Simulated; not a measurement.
# SnO2 (Cassiterite, P4_2/mnm): zone-centre modes under pressure, part 2 of 3

Wanted: Grüneisen parameters and pressure coefficients of the modes of SnO2 (Cassiterite, P4_2/mnm).

DFT PBE, scalar-relativistic, plane waves, PAW; PAW set soft_1.

So far. Step 4 (Tight relaxation): The largest force component left is 0.22 meV/Å and the pressure is 0.006 GPa, within the tolerances set. The cell now holds 12.58 Å³/atom.

## (5) Zone-centre response at rest

The modes at rest are the reference of the series, and the response to a field gives the dielectric tensor and the Born charges.

Input file input.yaml:

```yaml
crystal:
  lattice:
    - [4.8275628134, 0.0, 0.0]
    - [0.0, 4.8275628134, 0.0]
    - [0.0, 0.0, 3.2379303419]
  atoms:
    - { symbol: O, position: [0.30659451, 0.30659451, 0.0] }
    - { symbol: O, position: [0.19340549, 0.80659451, 0.5] }
    - { symbol: O, position: [0.69340549, 0.69340549, 0.0] }
    - { symbol: O, position: [0.80659451, 0.19340549, 0.5] }
    - { symbol: Sn, position: [0.0, 0.0, 0.0] }
    - { symbol: Sn, position: [0.5, 0.5, 0.5] }
kpoints:
  mp_grid: { grid: [10, 10, 12] }
hamiltonian:
  xc: pbe
  pseudopotentials: { kind: paw, paw: { folder: soft_1 } }
scf:
  occupations: { method: fixed }
output:
  eigenvalues: true
phonons:
  method: dfpt
  dielectric: true
  rigid_motions: translations
  raman: true
```

Run with:

```bash
$ dft run input.yaml --threads 8 --pin off --max-ram 16384MiB --backend cpu --events-out ev --progress --plain --runs-dir out
```

Numbers of over 12 decimals in the logs are rounded to 6 here.

What it wrote:

```text
[...]
Crystal: 6 atoms, lattice volume = 75.461 Å³
Basis set: ecut = 420 eV, 1495 PW (Γ), exchange–correlation on 72×72×48 points (8 copies of the dense FFT grid, shifted against one another)
Bands: 32, of which v1, the nominal top of the filled ones, is band 26 counted from 1 (25 counted from 0)
Symmetry: 16 space group operations
k-points: 604 of 1200 (irreducible under 1 space group operation, time reversal used)
[...]
SCF iter   1: F=—  HF=-14318.845332 eV  |F-HF|=—  |Δ(HF+E_count)|=         —  Δρ=7.45e-2  dr2=3.25e0  ethr=3.10e-3  ⟨swp⟩=4.1  Hψ=78353  notcnv=0  defer=2412
[...]
SCF iter  10: F=-14318.151482 eV  HF=-14318.151482 eV  |F-HF|=3.64e-12  |Δ(HF+E_count)|=  3.71e-10  Δρ=1.28e-7  dr2=7.56e-12  ethr=1.00e-12  ⟨swp⟩=13.3  Hψ=129896  notcnv=0
SCF 1 converged in 10 iterations: F = -14318.151482 eV  dr2 = 7.56e-12
[...]
DFPT response loops at Γ: preconditioner auto → Resta (q_TF=auto, 2.564 Å⁻¹)  ε∞=9.4 (no band partly filled); β = 1.00, the filter's whole step (`scf.mixing.beta` (0.50) is not read by the response loops at its default; to damp them type it under 1.00, their step now; it binds the ground state too); Broyden in place of MSR1
── the response to a field inside a basis, on 10×10×12 k-points: an SCF that follows is theirs, and a resumed run solves both again ──
Bands: 27, of which v1, the nominal top of the filled ones, is band 26 counted from 1 (25 counted from 0)
k-points: 90
[...]
Eigensolver: Dense (90 Hₖ)
SCF iter   1: F=—  HF=-14318.051386 eV  |F-HF|=—  |Δ(HF+E_count)|=         —  Δρ=3.49e-4  dr2=2.37e-5  ethr=1.00e-1
[...]
SCF iter   7: F=-14318.051411 eV  HF=-14318.051411 eV  |F-HF|=9.09e-12  |Δ(HF+E_count)|=  2.64e-10  Δρ=1.06e-7  dr2=9.23e-12  ethr=1.00e-12
SCF 1 converged in 7 iterations: F = -14318.051411 eV  dr2 = 9.23e-12
[...]
WARN: field response: ε∞ stands inside a basis, on 10×10×12 points; the force constants stand on the 10×10×12 k-mesh, whose period is 13.998 times the interband length at k = (0.0000, 0.0000, 0.0000), direct gap 0.683 eV, under 14: take them and everything formed from them as unconverged, and compare with a denser kpoints.mp_grid
SCF converged after 10 iterations
Free energy (F): -14318.151482 eV
[...]
Internal energy: -14318.151482 eV  (E = F + TS)
E sigma→0 (E₀):  -14318.151482 eV
Fermi energy:    8.777464 eV
[...]
--- Band table (eV; the first three rows and the last of 604) ---
  k-point 0: bands = [... 22 lower, 7.5317, 8.0440, 8.0440, 8.7775, 9.4605, 14.4863, 14.8652, 14.8652, ... 2 higher]
  k-point 1: bands = [... 22 lower, 7.2689, 8.0666, 8.0666, 8.7249, 9.9856, 14.6202, 15.1557, 15.1557, ... 2 higher]
  k-point 2: bands = [... 22 lower, 6.6803, 8.0519, 8.0519, 8.5705, 11.0004, 14.9176, 15.9019, 15.9019, ... 2 higher]
  k-point 603: bands = [... 22 lower, 7.8649, 7.8649, 8.0020, 8.0020, 13.1470, 13.1470, 17.4079, 17.4079, ... 2 higher]
--- Phonons (Γ-DFPT): 4 representative perturbations + reference, on 604 of 1200 k-points (Σ response iterations 14) ---
  k mesh reduced under 1 symmetry operation, with k and −k counted as one. Each operation leaves every solved perturbation unchanged. A smaller set is not considered because the run solves the response to a homogeneous field
  ASR residual: 6.989e-5 → 0.000e0 eV/Å²; symmetrization residual: 6.105e-6 eV/Å²
  ASR residual per site (eV/Å²): 6.99e-5 6.99e-5 6.99e-5 6.99e-5 6.68e-5 6.68e-5
  Γ frequencies (cm⁻¹): 0.00 0.00 0.00 110.40 141.16 220.05 220.05 260.33 260.33 340.46 430.50 437.29 437.29 526.77 548.16 548.16 583.12 705.97
  ε∞ (high-frequency dielectric tensor):
        4.765873     0.000000     0.000000
        0.000000     4.765873     0.000000
        0.000000     0.000000     5.043074
  ε⁰ (static dielectric tensor: ions relaxed, cell fixed):
       13.992739    -0.000000     0.000000
       -0.000000    13.992739     0.000000
        0.000000     0.000000    10.869509
  ε⁰ − ε∞ (ionic part):
        9.226866    -0.000000     0.000000
       -0.000000     9.226866     0.000000
        0.000000     0.000000     5.826434
  softest optical mode at Γ: 110.40 cm⁻¹; the repairs (sum rule, projections) moved no ω² at Γ by more than (1.75 cm⁻¹)²
  Born effective charges Z* (e; rows j = field, columns β = displacement):
    site 0:
        -2.08121   -0.78841    0.00000
        -0.78841   -2.08121    0.00000
         0.00000    0.00000   -2.28413
    site 1:
        -2.08121    0.78841    0.00000
         0.78841   -2.08121    0.00000
         0.00000    0.00000   -2.28413
    site 2:
        -2.08121   -0.78841    0.00000
        -0.78841   -2.08121    0.00000
         0.00000    0.00000   -2.28413
    site 3:
        -2.08121    0.78841    0.00000
         0.78841   -2.08121    0.00000
         0.00000    0.00000   -2.28413
    site 4:
         4.16241    0.54693    0.00000
         0.54693    4.16241    0.00000
         0.00000    0.00000    4.56825
    site 5:
         4.16241   -0.54693    0.00000
        -0.54693    4.16241    0.00000
         0.00000    0.00000    4.56825
  Z* charge neutrality: 1.067e-2 e pre-enforcement
  solved inside a basis spanned on kpoints, on 10×10×12 k-points transformed towards the longest dipole: ε∞ is read to err by 2.3e-2, Z* by 3.2e-2 e (field_mesh: kpoints solves on kpoints); Z* is corrected for what the basis lacks
  Raman tensors (in the event stream and the table raman_tensors.tsv): an entry may err by 2.7e-2 Å², one of the second-order susceptibility by 2.7e-18 pm/V (basis, points and sum rule); their sum over the sites missed zero by 8.882e-16 Å² ahead of its enforcement
  optical modes at Γ without the LO–TO term, one row a degenerate level:
      ω (cm⁻¹)  modes    IR ((D/Å)²/amu)  static Raman (Å⁴/amu)  depolarisation
        110.40      1             0.0000                 0.1901           0.750
        141.16      1             0.0000                 0.0000               —
        220.05      2            20.0986                 0.0000               —
        260.33      2             6.0346                 0.0000               —
        340.46      1             0.0000                 0.0000               —
        430.50      1            38.2048                 0.0000               —
        437.29      2             0.0000                 0.5726           0.750
        526.77      1             0.0000                 0.0000               —
        548.16      2            44.7067                 0.0000               —
        583.12      1             0.0000               140.5788           0.009
        705.97      1             0.0000                28.2808           0.750
  optical modes at Γ + LO–TO along q̂ = [1.0000, 0.0000, 0.0000]:
      ω (cm⁻¹)  modes    IR ((D/Å)²/amu)  static Raman (Å⁴/amu)  depolarisation
        110.40      1             0.0000                 0.1901           0.750
        141.16      1             0.0000                 0.0000               —
        220.05      1            10.0493                 0.0000               —
        248.36      1             0.2047                 0.0000               —
        260.33      1             3.0173                 0.0000               —
        318.09      1             4.1350                 0.0000               —
        340.46      1             0.0000                 0.0000               —
        430.50      1            38.2048                 0.0000               —
        437.29      2             0.0000                 0.5726           0.750
        526.77      1             0.0000                 0.0000               —
        548.16      1            22.3533                 0.0000               —
        583.12      1             0.0000               140.5788           0.009
        681.07      1            31.0803                 0.0000               —
        705.97      1             0.0000                28.2808           0.750
  optical modes at Γ + LO–TO along q̂ = [0.0000, 1.0000, 0.0000]:
      ω (cm⁻¹)  modes    IR ((D/Å)²/amu)  static Raman (Å⁴/amu)  depolarisation
        110.40      1             0.0000                 0.1901           0.750
        141.16      1             0.0000                 0.0000               —
        220.05      1            10.0493                 0.0000               —
        248.36      1             0.2047                 0.0000               —
        260.33      1             3.0173                 0.0000               —
        318.09      1             4.1350                 0.0000               —
        340.46      1             0.0000                 0.0000               —
        430.50      1            38.2048                 0.0000               —
        437.29      2             0.0000                 0.5726           0.750
        526.77      1             0.0000                 0.0000               —
        548.16      1            22.3533                 0.0000               —
        583.12      1             0.0000               140.5788           0.009
        681.07      1            31.0803                 0.0000               —
        705.97      1             0.0000                28.2808           0.750
  optical modes at Γ + LO–TO along q̂ = [0.0000, 0.0000, 1.0000]:
      ω (cm⁻¹)  modes    IR ((D/Å)²/amu)  static Raman (Å⁴/amu)  depolarisation
        110.40      1             0.0000                 0.1901           0.750
        141.16      1             0.0000                 0.0000               —
        220.05      2            20.0986                 0.0000               —
        260.33      2             6.0346                 0.0000               —
        340.46      1             0.0000                 0.0000               —
        437.29      2             0.0000                 0.5726           0.750
        526.77      1             0.0000                 0.0000               —
        548.16      2            44.7067                 0.0000               —
        583.12      1             0.0000               140.5788           0.009
        632.02      1            38.2048                 0.0000               —
        705.97      1             0.0000                28.2808           0.750
```

Run time: 3.8 min. Hardware: 8 threads of Intel Xeon Platinum 8375C at 2.90GHz (Ice Lake), shared host; peak memory 5.7 GiB.

The column dr2 measures how far the density is from self-consistency, as an energy; F and HF (Harris–Foulkes) agree once it is small.

Numbers from this step:

| Quantity | Value |
| --- | --- |
| sum-rule residual before enforcement | 6.99e-5 eV/Å² |
| miss of the charge sum rule | 0.01067 e |
| estimated error of the dielectric tensor | 0.02348 |
| estimated error of the Born charges | 0.03164 e |
| point group | 4/mmm |
| highest optical mode at the zone centre (no LO-TO term) | 706.0 cm⁻¹ |
| lowest optical zone-centre mode | 110.4 cm⁻¹ |
| mean high-frequency dielectric constant | 4.858 |
| largest Born charge (third of the trace) | 4.298 e |
| mean static dielectric constant | 12.95 |
| top of the zone-centre spectrum with the field | 706.0 cm⁻¹ |

Without the LO-TO term. Patterns of degenerate modes are one choice out of their space. Modes at Γ, with each element's share of the kinetic energy:

```csv
mode,frequency (cm⁻¹),symmetry,O %,Sn %
1,0.0,acoustic,21,79
2,0.0,acoustic,21,79
3,0.0,acoustic,21,79
4,110.4,B1g,100,0
5,141.2,B1u,8,92
6,220.1,Eu,80,20
7,220.1,Eu,80,20
8,260.3,Eu,7,93
9,260.3,Eu,7,93
10,340.5,A2g,100,0
11,430.5,A2u,79,21
12,437.3,Eg,100,0
13,437.3,Eg,100,0
14,526.8,B1u,92,8
15,548.2,Eu,92,8
16,548.2,Eu,92,8
17,583.1,A1g,100,0
18,706.0,B2g,100,0
```

Displacements in mode 4 (110.4 cm⁻¹), the largest set to 1:
```
O1  -1.00  1.00  0.00
O2   1.00  1.00  0.00
O3   1.00 -1.00  0.00
O4  -1.00 -1.00  0.00
Sn5  0.00  0.00  0.00
Sn6  0.00  0.00  0.00
```

Displacements in mode 5 (141.2 cm⁻¹), the largest set to 1:
```
O1   0.00  0.00 -0.55
O2   0.00  0.00  0.55
O3   0.00  0.00 -0.55
O4   0.00  0.00  0.55
Sn5  0.00  0.00  1.00
Sn6  0.00  0.00 -1.00
```

Optical modes at the zone centre, without and with the macroscopic field of the longitudinal modes; each column is sorted by frequency, so a row need not hold one and the same mode. Modes with and without the field, by row:

```csv
rank among optical modes,no field (cm⁻¹),"q along (1, 0, 0) (cm⁻¹)","q along (0, 0, 1) (cm⁻¹)"
1,110.4,110.4,110.4
2,141.2,141.2,141.2
3,220.1,220.1,220.1
4,220.1,248.4,220.1
5,260.3,260.3,260.3
6,260.3,318.1,260.3
7,340.5,340.5,340.5
8,430.5,430.5,437.3
9,437.3,437.3,437.3
10,437.3,437.3,526.8
11,526.8,526.8,548.2
12,548.2,548.2,548.2
13,548.2,583.1,583.1
14,583.1,681.1,632
15,706,706,706
```

Born charge (rows field, columns displacement) (e), principal values of the symmetric part by kind of site:

```csv
atom,atoms with these values,low,middle,high,mean
O1,4,-2.87,-2.28,-1.29,-2.15
Sn5,2,3.62,4.57,4.71,4.30
```

In full for O1:

```
-2.08 -0.79  0.00
-0.79 -2.08  0.00
 0.00  0.00 -2.28
```

High-frequency dielectric tensor:

```
4.77 0.00 0.00
0.00 4.77 0.00
0.00 0.00 5.04
```

Static dielectric tensor (ions relaxed, fixed cell):

```
13.99  0.00  0.00
 0.00 13.99  0.00
 0.00  0.00 10.87
```

Transverse modes. Infrared lines, with heights relative to the strongest:

```csv
position (cm⁻¹),label,relative intensity
110,B1g,0.0
141,B1u,0.0
220,Eu,45
260,Eu,13
340,A2g,0.0
430,A2u,85
437,Eg,0.0
527,B1u,0.0
548,Eu,100
583,A1g,0.0
706,B2g,0.0
```

Activity x (w_L - w)^4 (n + 1)/w, 532 nm, 300 K; the tensors are static ones, while 532 nm light lies above the computed direct gap, where resonance would change the heights; modes without the macroscopic field alone. Raman lines, with heights relative to the strongest:

```csv
position (cm⁻¹),label,relative intensity
110,B1g,1.8
141,B1u,0.0
220,Eu,0.0
260,Eu,0.0
340,A2g,0.0
430,A2u,0.0
437,Eg,0.6
527,B1u,0.0
548,Eu,0.0
583,A1g,100
706,B2g,16
```

Before it was imposed, the acoustic sum rule was missed by 7.0e-5 eV/Å² and the charge sum rule by 0.011 e. Small misses are needed for a sound result but don't prove that mesh and cutoff are converged. The lowest optical mode is real, 110 cm⁻¹.

The log warns of the k mesh: “the force constants stand on the 10×10×12 k-mesh, whose period is 13.998 times the interband length at k = (0.0000, 0.0000, 0.0000), direct gap 0.683 eV, under 14: take them and everything formed from them as unconverged”. So the frequencies of this run count as unconverged too.

## (6) A member of the series: 1.06 times the volume at rest

The cell is set to 1.06 times the volume at rest, and shape and atoms relax at that volume.

Input file input.yaml:

```yaml
crystal:
  lattice:
    - [4.9406292766, 0.0, 0.0]
    - [0.0, 4.9406292766, 0.0]
    - [0.0, 0.0, 3.2769113923]
  atoms:
    - { symbol: O, position: [0.3076630333, 0.3076630333, 0.0] }
    - { symbol: O, position: [0.1923369667, 0.8076630333, 0.5] }
    - { symbol: O, position: [0.6923369667, 0.6923369667, 0.0] }
    - { symbol: O, position: [0.8076630333, 0.1923369667, 0.5] }
    - { symbol: Sn, position: [0.0, 0.0, 0.0] }
    - { symbol: Sn, position: [0.5, 0.5, 0.5] }
kpoints:
  mp_grid: { grid: [10, 10, 12] }
hamiltonian:
  xc: pbe
  pseudopotentials: { kind: paw, paw: { folder: soft_1 } }
scf:
  occupations: { method: gaussian, width: 0.02 }
output:
  forces: true
  stress: true
  eigenvalues: true
relax:
  adjacent_minimum: "off"
  f_tol: 0.001
  max_steps: 60
  cell: { stress_tol: 0.01, fix: [volume] }
```

What it wrote:

```text
[...]
Crystal: 6 atoms, lattice volume = 79.989 Å³
Basis set: ecut = 420 eV, 1575 PW (Γ), exchange–correlation on 72×72×48 points (8 copies of the dense FFT grid, shifted against one another)
Bands: 32, of which v1, the nominal top of the filled ones, is band 26 counted from 1 (25 counted from 0)
Symmetry: 16 space group operations
[...]
k-points: 147 of 1200
[...]
cell:  # Å, volume = 79.9888 Å³
    - [4.951011, 0, 0.0]
    - [0, 4.951011, 0.0]
    - [0.0, 0.0, 3.263183]
  atoms:
    - { symbol: O, position: [0.308350, 0.308350, 0.0] }
    - { symbol: O, position: [0.191650, 0.808350, 0.500000] }
    - { symbol: O, position: [0.691650, 0.691650, 0.0] }
    - { symbol: O, position: [0.808350, 0.191650, 0.500000] }
    - { symbol: Sn, position: [0, 0, 0.0] }
    - { symbol: Sn, position: [0.500000, 0.500000, 0.500000] }
[key lines of the parts left out:]
SCF converged after 5 iterations
Free energy (F): -14318.027648 eV
Fermi energy:    8.048191 eV
P = ⅓ Tr σ = -8.1805 GPa (-81.805 kbar)
```

Wall time 17 s (8 threads); peak memory 0.7 GiB.

Step by step:

```csv
step,energy less that of the first step (eV),largest force component (eV/Å),pressure (GPa),volume (Å³)
1,0.0000,0.0525,-8.57,79.99
2,-0.0011,0.0414,-8.41,79.99
3,-0.0015,0.0244,-8.15,79.99
4,-0.0017,0.0008,-8.19,79.99
5,-0.0017,0.0001,-8.20,79.99
6*,-0.0018,0.0001,-8.20,79.99
7,-0.0018,0.0000,-8.18,79.99
8*,-0.0018,0.0000,-8.18,79.99
```

Relaxation steps marked * repeat the geometry before them on a plane-wave basis chosen anew for their cell, so energy and pressure can jump there.

The run keeps the 16 symmetry operations that it works with, so distortions that break them were not tested.

```csv
"conventional cell, symmetrised",before,after,change
a (Å),4.941,4.951,+0.2 %
b (Å),4.941,4.951,+0.2 %
c (Å),3.277,3.263,-0.4 %
volume (Å³/atom),13.33,13.33,+0.0 %
```

The relaxed structure:

```xyz
6
Lattice="4.9510 0.0000 0.0000 0.0000 4.9510 0.0000 0.0000 0.0000 3.2632" Properties=species:S:1:pos:R:3 pbc="T T T"
O     1.5266    1.5266    0.0000
O     0.9489    4.0021    1.6316
O     3.4244    3.4244    0.0000
O     4.0021    0.9489    1.6316
Sn    0.0000    0.0000    0.0000
Sn    2.4755    2.4755    1.6316
```

Numbers from this step:

```yaml
pressure: -8.180 GPa
gap_on_the_k_mesh: 0.2096 eV
volume_per_atom: 13.33 Å³
```

The largest force component left is 0.014 meV/Å, at a pressure of -8.18 GPa.

[end of part 2 of 3]

[Logs are printed without paths, hosts, clocks, repeated set-up lines and the standing remarks that a program may print on its own settings, such as how far it seeks lower states.]

[Hosts, paths, dates, database ids (printed as entryN), source tags and the programs' standing remarks are cut or masked in the printed files.]
